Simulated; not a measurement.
## Thickness series of a Ti/MgO/Ti junction

Aim: the conductance of Ti/MgO/Ti junctions as the barrier thickens. Both electrodes are Ti hcp(0001); the barrier is MgO rock salt(111) (Mg and O faces). In the first transport cell, after relaxation, the nearest pair of electrode and barrier is Ti–Mg at 3.12 Å, at a slant, at the lower face and Ti–O at 1.83 Å, along the normal, at the upper one. All share a net of side 2.93 Å, which strains the lower electrode by +0.0 % and the barrier by -2.5 %, against typed lattice constants near PBE's. The first steps treat the bulk electrodes alone.

Program: an electronic-structure code. Level of theory: PBE DFT, plane waves, PAW files, in the first sound run; inputs show where later runs differ. Results are calculated unless marked as measured.

**1. The starting structure**

It takes space group P6_3/mmc (No. 194, hexagonal). Conventional cell: a = 2.930 Å, b = 2.930 Å, c = 4.650 Å, α = 90.00°, β = 90.00°, γ = 120.00°. Ti has 12 Ti at 2.88 to 2.93 Å nearest.

**2. The strained electrode**

The electrode is held to the junction's net and relaxed along the normal; its spacing is used for the ideal lead layers.

File input.yaml:

```yaml
crystal:
  lattice:
    - [2.93, 0.0, 0.0]
    - [-1.465, 2.5374544331, 0.0]
    - [0.0, 0.0, 4.65]
  atoms:
    - { symbol: Ti, position: [0.0, 0.0, 0.0] }
    - { symbol: Ti, position: [0.3333333333, 0.6666666667, 0.5] }
kpoints:
  mp_grid: { grid: [18, 18, 7] }
scf:
  occupations: { method: fermi_dirac, width: 0.1 }
  max_iter: 150
hamiltonian:
  xc: pbe
relax:
  f_tol: 0.01
  max_steps: 40
  cell: { fix: [a, b, angles] }
```

Command:

```bash
$ dft run input.yaml --threads 4 --pin off --max-ram 12288MiB --backend cpu --events-out ev --progress --plain --runs-dir out
```

Numbers of over 12 decimals in the logs are rounded to 6 here.

What it wrote:

```text
Engine: dft, aarch64-unknown-linux-gnu
Pseudopotentials: kind: paw
Pseudopotential: Ti, paw, valence charge 12, recommended cutoff 420 eV (normal), Ti.paw
Functional definition: PBE
  parameter kappa = 0.804
  parameter beta = 0.066725
  exchange = pbe_x(kappa = kappa, mu = beta*pi^2/3)
  correlation = pbe_c(beta = beta)
Crystal: 2 atoms, lattice volume = 34.572 Å³
Basis set: ecut = 420 eV, 687 PW (Γ), exchange–correlation on 40×40×64 points (8 copies of the dense FFT grid, shifted against one another)
Bands: 16, of which v1, the nominal top of the filled ones, is band 12 counted from 1 (11 counted from 0)
Symmetry: 24 space group operations
Space group: P63/mmc (ITA 194), of the structure as read, at distance tolerance 3.3e-5 Å
k-points: 148 of 2268
Non-local potential: Ti, projectors of the file, l = 0: 3, l = 1: 2, l = 2: 3, l = 3: 1
PAW form: soft (Blöchl's): semilocal exchange-correlation on the pseudo side does not see the compensation charge
PAW one-centre angular grid: Ti, 590 points (default); XC on 64 Gauss nodes
Initial density: superposition of atomic densities (neutral atoms: chi_scale 0, normalization atom), corrected by the library's trained network
Initial wavefunctions: pseudopotential atomic-orbital guess
Functional: x = pbe(κ = 0.804, μ = 0.219515), c = pbe(β = 0.066725)
SCF iter   1: F=—  HF=-4999.369219 eV  |F-HF|=—  |Δ(HF+E_count)|=         —  Δρ=4.17e-3  dr2=2.66e-3  ethr=1.77e-3  ⟨swp⟩=3.6  Hψ=9533  notcnv=0
preconditioner: auto → none  [metal: Δε(μ)=0.004 eV  Ē_g=2.849 eV  σ=0.100 eV  W_gap=0.01  n_scr=8 (ndim 8)  ℏωp=17.9 eV  f_vac=0.000  D(μ)=2.19/eV (n_scr^D=22)  sad-step TF]
SCF iter   2: F=—  HF=-4999.368697 eV  |F-HF|=—  |Δ(HF+E_count)|=   5.22e-4  Δρ=2.17e-3  dr2=7.88e-4  ethr=1.11e-5  ⟨swp⟩=1.0  Hψ=3561  notcnv=0
SCF iter   3: F=—  HF=-4999.368905 eV  |F-HF|=—  |Δ(HF+E_count)|=   2.08e-4  Δρ=2.56e-4  dr2=9.63e-6  ethr=3.28e-6  ⟨swp⟩=2.4  Hψ=3466  notcnv=0
SCF iter   4: F=—  HF=-4999.368929 eV  |F-HF|=—  |Δ(HF+E_count)|=   2.40e-5  Δρ=7.72e-5  dr2=1.78e-6  ethr=4.01e-8  ⟨swp⟩=2.2  Hψ=3965  notcnv=0
iter 5 did not close the SCF: its close was put off for the readings that it lacked (scf_convergence_deferred on its scf_iter line)
SCF iter   5: F=-4999.368928 eV  HF=-4999.368928 eV  |F-HF|=2.83e-9  |Δ(HF+E_count)|=   5.37e-7  Δρ=9.09e-6  dr2=1.75e-8  ethr=7.41e-9  ⟨swp⟩=2.2  Hψ=3796  notcnv=0
SCF iter   6: F=-4999.368928 eV  HF=-4999.368928 eV  |F-HF|=8.19e-12  |Δ(HF+E_count)|=   7.07e-9  Δρ=7.11e-7  dr2=1.03e-10  ethr=7.28e-11  ⟨swp⟩=1.9  Hψ=7189  notcnv=0
SCF 1 converged in 6 iterations: F = -4999.368928 eV  dr2 = 1.03e-10
  greatest PAW one-centre occupation: 0.999 electrons in one spin orbital (limit 2), on the Ti atom at site 1 (counted from 0), in its partial waves of l = 0
relax step   1: F+E_penalty+E_count = -4999.36892825 eV  Δ(F+E_penalty+E_count) = +0.000e0 eV  max|allowed force component| = 7.401e-17 eV/Å  Δτ_max = 0.0000 Å  P = +0.841 GPa  Ω = 34.572 Å³  fix = [a, b, alpha, beta, gamma]  reactions: a +0.921, b +0.921 GPa  (6 SCF iters, dr2 threshold 1.00e-7 eV, accepted)
Crystal: 2 atoms, lattice volume = 34.747 Å³
Initial density: handed on by an earlier stage of this run
Initial wavefunctions: those handed on with the density
iter 1 solved again at ethr=5.50e-8 eV; its pass at ethr=3.10e-3 eV (dr2=1.32e-5 eV) is discarded
SCF iter   1: F=—  HF=-4999.369109 eV  |F-HF|=—  |Δ(HF+E_count)|=         —  Δρ=2.74e-4  dr2=2.02e-5  ethr=5.50e-8  ⟨swp⟩=2.3  Hψ=16039  notcnv=0
preconditioner: auto → none  [metal: Δε(μ)=0.007 eV  Ē_g=2.829 eV  σ=0.100 eV  W_gap=0.02  n_scr=8 (ndim 8)  ℏωp=17.8 eV  f_vac=0.000  D(μ)=2.24/eV (n_scr^D=22)]
SCF iter   2: F=—  HF=-4999.369134 eV  |F-HF|=—  |Δ(HF+E_count)|=   2.51e-5  Δρ=1.12e-4  dr2=1.62e-6  ethr=5.50e-8  ⟨swp⟩=3.0  Hψ=4852  notcnv=0
iter 3 did not close the SCF: its close was put off for the readings that it lacked (scf_convergence_deferred on its scf_iter line)
SCF iter   3: F=-4999.369135 eV  HF=-4999.369135 eV  |F-HF|=8.77e-8  |Δ(HF+E_count)|=   6.88e-7  Δρ=3.18e-5  dr2=1.21e-7  ethr=6.73e-9  ⟨swp⟩=2.1  Hψ=2983  notcnv=0
iter 4 did not close the SCF: its close was put off for the readings that it lacked (scf_convergence_deferred on its scf_iter line)
SCF iter   4: F=-4999.369135 eV  HF=-4999.369135 eV  |F-HF|=1.18e-9  |Δ(HF+E_count)|=   1.13e-7  Δρ=3.66e-6  dr2=2.39e-9  ethr=5.05e-10  ⟨swp⟩=2.0  Hψ=2936  notcnv=0
iter 5 did not close the SCF: its close was put off for the readings that it lacked (scf_convergence_deferred on its scf_iter line)
SCF iter   5: F=-4999.369135 eV  HF=-4999.369135 eV  |F-HF|=3.18e-11  |Δ(HF+E_count)|=   1.54e-9  Δρ=4.48e-7  dr2=4.97e-11  ethr=9.96e-12  ⟨swp⟩=2.1  Hψ=3173  notcnv=0
SCF iter   6: F=-4999.369135 eV  HF=-4999.369135 eV  |F-HF|=9.09e-13  |Δ(HF+E_count)|=  1.91e-11  Δρ=5.35e-8  dr2=3.15e-13  ethr=1.00e-12  ⟨swp⟩=1.0  Hψ=5330  notcnv=0
SCF 2 converged in 6 iterations: F = -4999.369135 eV  dr2 = 3.15e-13
relax step   2: F+E_penalty+E_count = -4999.36913506 eV  Δ(F+E_penalty+E_count) = -2.068e-4 eV  max|allowed force component| = 1.203e-16 eV/Å  Δτ_max = 0.0000 Å  P = +0.265 GPa  Ω = 34.747 Å³  energy of the carried Pulay correction = -1.641e-5 eV  fix = [a, b, alpha, beta, gamma]  reactions: a +0.532, b +0.532 GPa  (6 SCF iters, dr2 threshold 2.00e-7 eV, accepted)
Crystal: 2 atoms, lattice volume = 34.697 Å³
iter 1 solved again at ethr=4.68e-9 eV; its pass at ethr=3.10e-3 eV (dr2=1.12e-6 eV) is discarded
SCF iter   1: F=—  HF=-4999.369157 eV  |F-HF|=—  |Δ(HF+E_count)|=         —  Δρ=7.73e-5  dr2=1.63e-6  ethr=4.68e-9  ⟨swp⟩=2.2  Hψ=15523  notcnv=0
preconditioner: auto → none  [metal: Δε(μ)=0.008 eV  Ē_g=2.834 eV  σ=0.100 eV  W_gap=0.02  n_scr=8 (ndim 8)  ℏωp=17.8 eV  f_vac=0.000  D(μ)=2.23/eV (n_scr^D=22)]
iter 2 did not close the SCF: its close was put off for the readings that it lacked (scf_convergence_deferred on its scf_iter line)
SCF iter   2: F=-4999.369182 eV  HF=-4999.369181 eV  |F-HF|=5.11e-8  |Δ(HF+E_count)|=   2.41e-5  Δρ=3.21e-5  dr2=1.32e-7  ethr=4.68e-9  ⟨swp⟩=3.0  Hψ=4868  notcnv=0
iter 3 did not close the SCF: its close was put off for the readings that it lacked (scf_convergence_deferred on its scf_iter line)
SCF iter   3: F=-4999.369182 eV  HF=-4999.369182 eV  |F-HF|=6.79e-9  |Δ(HF+E_count)|=   5.32e-8  Δρ=8.94e-6  dr2=9.64e-9  ethr=5.52e-10  ⟨swp⟩=2.1  Hψ=2976  notcnv=0
iter 4 did not close the SCF: its close was put off for the readings that it lacked (scf_convergence_deferred on its scf_iter line)
SCF iter   4: F=-4999.369182 eV  HF=-4999.369182 eV  |F-HF|=8.64e-11  |Δ(HF+E_count)|=   8.72e-9  Δρ=1.03e-6  dr2=1.96e-10  ethr=4.02e-11  ⟨swp⟩=2.0  Hψ=2934  notcnv=0
iter 5 did not close the SCF: its close was put off for the readings that it lacked (scf_convergence_deferred on its scf_iter line)
SCF iter   5: F=-4999.369182 eV  HF=-4999.369182 eV  |F-HF|=4.55e-12  |Δ(HF+E_count)|=  1.18e-10  Δρ=1.51e-7  dr2=5.01e-12  ethr=1.00e-12  ⟨swp⟩=2.0  Hψ=2951  notcnv=0
SCF iter   6: F=-4999.369182 eV  HF=-4999.369182 eV  |F-HF|=1.82e-12  |Δ(HF+E_count)|=  3.64e-12  Δρ=1.35e-8  dr2=2.38e-14  ethr=1.00e-12  ⟨swp⟩=1.0  Hψ=5328  notcnv=0
SCF 3 converged in 6 iterations: F = -4999.369182 eV  dr2 = 2.38e-14
relax step   3: F+E_penalty+E_count = -4999.36918156 eV  Δ(F+E_penalty+E_count) = -4.650e-5 eV  max|allowed force component| = 3.423e-16 eV/Å  Δτ_max = 0.0000 Å  P = +0.426 GPa  Ω = 34.697 Å³  energy of the carried Pulay correction = -1.178e-5 eV  fix = [a, b, alpha, beta, gamma]  reactions: a +0.641, b +0.641 GPa  (6 SCF iters, dr2 threshold 1.80e-7 eV, accepted)
Initial wavefunctions: pseudopotential atomic-orbital guess (no wavefunctions were taken with the density)
iter 1 solved again at ethr=1.03e-9 eV; its pass at ethr=3.10e-3 eV (dr2=2.48e-7 eV) is discarded
SCF iter   1: F=—  HF=-4999.369169 eV  |F-HF|=—  |Δ(HF+E_count)|=         —  Δρ=5.11e-6  dr2=1.12e-9  ethr=1.03e-9  ⟨swp⟩=3.0  Hψ=16522  notcnv=0
SCF iter   2: F=—  HF=-4999.369193 eV  |F-HF|=—  |Δ(HF+E_count)|=   2.44e-5  Δρ=2.47e-6  dr2=2.38e-10  ethr=4.68e-12  ⟨swp⟩=2.0  Hψ=4403  notcnv=0
SCF iter   3: F=—  HF=-4999.369193 eV  |F-HF|=—  |Δ(HF+E_count)|=   1.56e-9  Δρ=1.01e-6  dr2=3.58e-11  ethr=1.00e-12  ⟨swp⟩=2.7  Hψ=4159  notcnv=0
iter 4 did not close the SCF: its close was put off for the readings that it lacked (scf_convergence_deferred on its scf_iter line)
SCF iter   4: F=-4999.369193 eV  HF=-4999.369193 eV  |F-HF|=9.09e-13  |Δ(HF+E_count)|=  3.23e-10  Δρ=1.26e-7  dr2=2.40e-12  ethr=1.00e-12  ⟨swp⟩=1.0  Hψ=2369  notcnv=0
iter 5 did not close the SCF: its close was put off for the readings that it lacked (scf_convergence_deferred on its scf_iter line)
SCF iter   5: F=-4999.369193 eV  HF=-4999.369193 eV  |F-HF|=1.82e-12  |Δ(HF+E_count)|=  3.64e-12  Δρ=2.48e-8  dr2=6.86e-14  ethr=1.00e-12  ⟨swp⟩=1.0  Hψ=2368  notcnv=0
iter 6 did not close the SCF: its close was put off for the readings that it lacked (scf_convergence_deferred on its scf_iter line)
SCF iter   6: F=-4999.369193 eV  HF=-4999.369193 eV  |F-HF|=2.73e-12  |Δ(HF+E_count)|=  1.82e-12  Δρ=7.05e-9  dr2=9.19e-15  ethr=1.00e-12  ⟨swp⟩=1.0  Hψ=2368  notcnv=0
iter 7 did not close the SCF: its close was put off for the readings that it lacked (scf_convergence_deferred on its scf_iter line)
SCF iter   7: F=-4999.369193 eV  HF=-4999.369193 eV  |F-HF|=3.64e-12  |Δ(HF+E_count)|=  9.09e-13  Δρ=1.81e-9  dr2=4.08e-16  ethr=1.00e-12  ⟨swp⟩=1.0  Hψ=2368  notcnv=0
SCF iter   8: F=-4999.369193 eV  HF=-4999.369193 eV  |F-HF|=9.09e-13  |Δ(HF+E_count)|=  9.09e-13  Δρ=6.40e-10  dr2=6.95e-17  ethr=1.00e-12  ⟨swp⟩=1.0  Hψ=5338  notcnv=0
SCF 4 converged in 8 iterations: F = -4999.369193 eV  dr2 = 6.95e-17
relax step   4: F+E_penalty+E_count = -4999.36919299 eV  Δ(F+E_penalty+E_count) = -1.143e-5 eV  max|allowed force component| = 3.146e-16 eV/Å  Δτ_max = 0.0000 Å  P = +0.426 GPa  Ω = 34.697 Å³  fix = [a, b, alpha, beta, gamma]  reactions: a +0.640, b +0.640 GPa  stress off target by 3.30e-3 GPa on what of the cell is left free  SCF on the basis re-selected at this cell (its energy is not comparable with the rows above)  (8 SCF iters)
basis re-selected at this cell: Δ(F+E_penalty+E_count) = -1.143e-5 eV, ΔP = -0.001 GPa vs the last step (what re-selecting the basis moved, of the pressure what is left beyond the Pulay correction that the steps carried, after the strain that the cell walked since its last selection, with what the two solves' SCF thresholds leave and, on support functions, any second-order correction that the steps lacked; it is no m [...]
SCF converged after 8 iterations
Free energy (F): -4999.369193 eV
Harris-Foulkes:  -4999.369193 eV  (|F-HF|=9.09e-13)
Internal energy: -4999.292254 eV  (E = F + TS)
E sigma→0 (E₀):  -4999.330724 eV
Entropy (-TS):   -0.076938 eV (-38.469 meV/atom)
Fermi energy:    13.377879 eV
--- Per-component energies (eV) ---
  E_band       = -314.259918
  E_kinetic    = 544.848174
  E_local      = -1624.386065  (includes V_loc(G=0)·N_el)
  E_nonlocal   = 16.122929
  E_hartree    = 667.399577
  E_xc         = -194.959677
  E_vxc        = -243.907300  (∫ρ·V_xc dr)
  E_paw        = -2095.150331  (= ΣΔE_a)
  E_vpaw       = -341.737037  (= ΣTr[D̂ρ^β])
  E_aug_tail   = 0.000226  (compensation charges beyond the density's cutoff)
  E_ewald      = -2313.167089
  E_smearing   = -0.076938  (= −TS)
  E_closure    = -0.000000  (closes the sum)
  Σ components = -4999.369193   (vs F -4999.369193, Δ=0.00e0)
--- Forces (eV/Å), atoms counted from 1 ---
  atom   1  Ti     0.00000000     0.00000000    -0.00000000
  atom   2  Ti     0.00000000    -0.00000000     0.00000000
  max |Σ_I F_I| component: 7.40e-17 eV/Å
--- Stress (GPa, compression-positive) ---
        0.640248       0.000000       0.000000
        0.000000       0.640248      -0.000000
        0.000000      -0.000000      -0.003297
  P = ⅓ Tr σ = 0.4257 GPa (4.257 kbar)
--- Band table (eV; the first three rows and the last of 148) ---
  k-point 0: bands = [... 8 lower, 7.2112, 10.7119, 14.1145, 14.1858, 14.1858, 14.2646, 14.6771, 14.6771]
  k-point 1: bands = [... 8 lower, 7.3820, 10.6173, 13.8466, 14.1148, 14.1148, 14.1708, 14.5883, 14.5883]
  k-point 2: bands = [... 8 lower, 7.8742, 10.2308, 13.4446, 13.9204, 14.0321, 14.0321, 14.3848, 14.3848]
  k-point 147: bands = [... 8 lower, 12.1064, 12.1883, 12.3106, 12.3106, 13.2060, 13.2060, 14.9495, 15.2720]
--- Relaxed structure (3 steps of the walk, 3 accepted, 1 SCFs on fresh bases) ---
  F+E_penalty+E_count = -4999.36919299 eV   max|allowed force component| = 3.146e-16 eV/Å   (the final SCF, on the basis selected at the relaxed cell)
  cell:  # Å, volume = 34.6972 Å³
    - [2.930000, 0, 0.0]
    - [-1.465000, 2.537454, 0.0]
    - [0.0, 0.0, 4.666897]
  atoms:
    - { symbol: Ti, position: [9.251858539620026e-18, -5.0885221963063393e-17, 0.0] }
    - { symbol: Ti, position: [0.333333, 0.666667, 0.5] }
```

The job ended after 4 s (4 threads of Arm Neoverse V2, shared host; peak memory 0.39 GiB; 15 s of CPU time).

Relaxation path:

```
step  energy less that of the first step (eV)  largest force component (eV/Å)  pressure (GPa)  volume (Å³)
   1                                   0.0000                          0.0000            0.84        34.57
   2                                  -0.0002                          0.0000            0.27        34.75
   3                                  -0.0003                          0.0000            0.43        34.70
  4*                                  -0.0003                          0.0000            0.43        34.70
```

Relaxation steps marked * repeat the geometry before them on a plane-wave basis chosen anew for their cell, so energy and pressure can jump there.

Forces are held to the 24 operations that the run works with; a distortion that breaks them can't arise in this run.

| conventional cell, symmetrised | before | after | change |
| --- | --- | --- | --- |
| a (Å) | 2.930 | 2.930 | +0.0 % |
| b (Å) | 2.930 | 2.930 | +0.0 % |
| c (Å) | 4.650 | 4.667 | +0.4 % |
| volume (Å³/atom) | 17.29 | 17.35 | +0.4 % |

The relaxed structure:

```
Ti
1.0
     2.93000    0.00000    0.00000
    -1.46500    2.53745    0.00000
     0.00000    0.00000    4.66690
Ti
2
Direct
  0.00000 0.00000 0.00000
  0.33333 0.66667 0.50000
```

Numbers from this step:

- free energy: -4999.3692 eV
- Fermi energy: 13.38 eV
- pressure: 0.4257 GPa

(Continued in part 2 of 6.)

[Logs are printed without paths, hosts, clocks, repeated set-up lines and the standing remarks that a program may print on its own settings, such as how far it seeks lower states.]

[Hosts, paths, dates, database ids (printed as entryN), source tags and the programs' standing remarks are cut or masked in the printed files.]
